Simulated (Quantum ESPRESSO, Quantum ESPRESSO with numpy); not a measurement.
# Al3InAs4 (ordered alloy, x = 0.25, cubic ordering, run in its primitive cell, cell built by hand): Seebeck coefficient, 600 K against p-type doping, fitted and tested on a withheld row

The structure was built from a prototype and need not be the compound's stable phase.

System: Al3InAs4 (ordered alloy, x = 0.25, cubic ordering, run in its primitive cell, cell built by hand), 1 In, 3 Al and 4 As in the cell, space group P-43m. Cell as run: a = 5.772, b = 5.772, c = 5.772 Å, angles 90.0, 90.0, 90.0°, 8 atoms.

Method: DFT PBEsol, scalar-relativistic, plane waves, GBRV ultrasoft pseudopotentials (Quantum ESPRESSO 7.5). Settings shared by all rows: cutoff 40 Ry. The valence top is 3-fold degenerate, so holes have several branches whose masses depend on direction. Spin–orbit coupling, left out here, would split a branch off, which lowers the hole density of states and the p-type Seebeck coefficient. Semilocal functionals usually give gaps that are too small, and light masses that are too light along with them. Spin–orbit coupling is left out, which can shift and split bands of the heavier elements.

Mean of the diagonal.

Results; the value marked ? is withheld:

```
p-type doping (cm⁻³)  Seebeck coefficient, 600 K (μV/K)
            1.000e17                              881.6
            1.000e18                              683.2
            3.000e18                                  ?
            1.000e19                              485.0
            3.000e19                              390.9
            1.000e20                              288.9
            3.000e20                              199.4
            1.000e21                              112.4
```

Choose a law, fit it, and give the withheld Seebeck coefficient, 600 K (p-type doping = 3.000e18 cm⁻³).

**Law.** For a non-degenerate semiconductor the Seebeck coefficient moves by (k/e) ln 10 = 198 μV/K for each decade of carriers, a straight line in log10 n. Only rows with |S| over 200 μV/K (a picked bound, near the onset of degeneracy) and past any maximum of |S| are used. In symbols, S = c0 + c1 log10 n, with Seebeck coefficient, 600 K in μV/K.

**Fit.** Least squares on 5 rows: the means are 18.6954 for log10 n and 545.92 for the value; the sums about the means are Sxx = 5.76362 and Sxy = -1139.6. So c1 = Sxy/Sxx = -197.724 and c0 = 545.92 − c1 × 18.6954 = 4242.44.

```
p-type doping (cm⁻³)  log10 n  computed     fit  computed − fit
            1.000e17       17     881.6  881.13            0.47
            1.000e18       18     683.2  683.41           -0.21
            1.000e19       19     485.0  485.68           -0.68
            3.000e19   19.477     390.9  391.37           -0.47
            1.000e20       20     288.9  287.96            0.94
```

The slope is -198 μV/K a decade, 100 % of the non-degenerate 198.

**Prediction.** At p-type doping = 3.000e18 cm⁻³, log10 n = 18.477, so the law predicts 589.09 μV/K. The computed value is 588.6 μV/K, 0.49 below the prediction (0.1 % of it). The row lies between fitted rows, so this is an interpolation. The miss is about equal to the rms residual of the fit, 0.61.

Wall times in the study that this comes from, which may hold more runs than are used here (Quantum ESPRESSO's pw.x, PBEsol, Al3InAs4, 8 atoms, cutoff 40 Ry), all on 4 MPI ranks of Arm Neoverse V1, shared host:

| run | k-mesh | dense mesh | runs | wall time |
| --- | --- | --- | --- | --- |
| SCF | 4×4×4 | – | 2 | 17 to 23 s each |
| cell relaxation | 4×4×4 | – | 1 | 2.5 min |
| states at fixed density | 10×10×10 | 10×10×10 | 1 | 65 s |
| bands at fixed density | – | – | 2 | 62 s to 4.2 min each |

Each time is that of one step. Some steps read the files of earlier runs, which need not all be listed here.

[Launcher and loader lines and one remark on files are left out of these logs.]

[Logs are printed without paths, hosts, clocks, repeated set-up lines and the standing remarks that a program may print on its own settings, such as how far it seeks lower states.]

[Hosts, paths, dates, database ids (printed as entryN), source tags and the programs' standing remarks are cut or masked in the printed files.]
